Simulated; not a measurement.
Computed results, one entry a study.

```xyz
3
Lattice="3.171 0.000 0.000 -1.585 2.746 0.000 0.000 0.000 28.308" Properties=species:S:1:pos:R:3 subject="SnO2 monolayer (1T): the cell at rest" method="DFT LDA, scalar-relativistic, plane waves, PAW" program="unnamed code" settings_of_one_run="cutoff 420 eV, 12×12×1 k-mesh, fixed occupations" cost="4 runs, 11 s in all on 8 threads of Arm Neoverse V2, shared host (the runs of this entry)" notes="Values taken over the cell’s volume include its vacuum. The program’s warnings: xc potential rough in thin density. Spin-orbit coupling is left out, which can matter for the heavy elements here. The starting cell was built on a prototype and not taken from a measurement." space_group_after_relaxation_within_0p01_a="P-3m1" lattice_constant_a="3.171 Å" lattice_constant_b="3.171 Å" area_per_atom="2.90 Å²" gap_on_the_k_mesh="2.87 eV"
Sn    0.000    0.000   10.000
O     0.000    1.831   10.990
O     1.585    0.915    9.010
```

[Logs are printed without paths, hosts, clocks, repeated set-up lines and the standing remarks that a program may print on its own settings, such as how far it seeks lower states.]

[Hosts, paths, dates, database ids (printed as entryN), source tags and the programs' standing remarks are cut or masked in the printed files.]
